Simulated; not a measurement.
Computed results, one entry a study.

## Pb(111) + 4 layers Y(0001) / 5.0 Å vacuum / Pb(111): current against voltage

The cell holds 24 atoms: 20 Pb and 4 Y. Cell: a = 3.501 Å, b = 3.501 Å, c = 82.822 Å, α = 90.0°, β = 90.0°, γ = 120.0°. It derives from Pb and Y. Regions: left lead, 14 atoms (10 Pb and 4 Y); right lead, 10 atoms (10 Pb). Vacuum lies along c.

* method: plane-wave DFT, PBE, PAW files; density and current solved under bias between two reservoirs (Landauer), atoms on ideal sites; PAW set soft_1 (and 1 further level or step)
* program: unnamed code
* settings of one run: cutoff 420 eV, 6×6×1 k-mesh, Fermi-Dirac occupations, smearing width 0.1 eV, lead face Pb(111), overlayer Y(0001), overlayer layers 4, gap 5 A, plane to plane, PAW set soft 1
* cost: 1 run, 20 min in all on 4 threads of Arm Neoverse V1, shared host (the runs of this entry)
* notes: The program’s warnings: xc potential rough in thin density. On every other k-point the current differs by up to 6.6 % (at 0.5 V), a sign, though no proof, that the mesh serves. Spin-orbit coupling is left out, which matters for Pb.
* conductance at 0 V: 2.4e14 S/m²
* current density at -1 V: -1.56e14 A/m²
* current density at -0.5 V: -9.38e13 A/m²
* current density at 0.5 V: 1.11e14 A/m²
* current density at 1 V: 1.88e14 A/m²
* voltage drop at 1 V: 0.831 V

The junction passes 1.9e14 A/m² at 1 V and has a conductance of 2.4e14 S/m² at 0 V. With 0.32 G0 per surface cell the junction lies between tunnelling and contact.

[Hosts, paths, dates, database ids (printed as entryN), source tags and the programs' standing remarks are cut or masked in the printed files.]
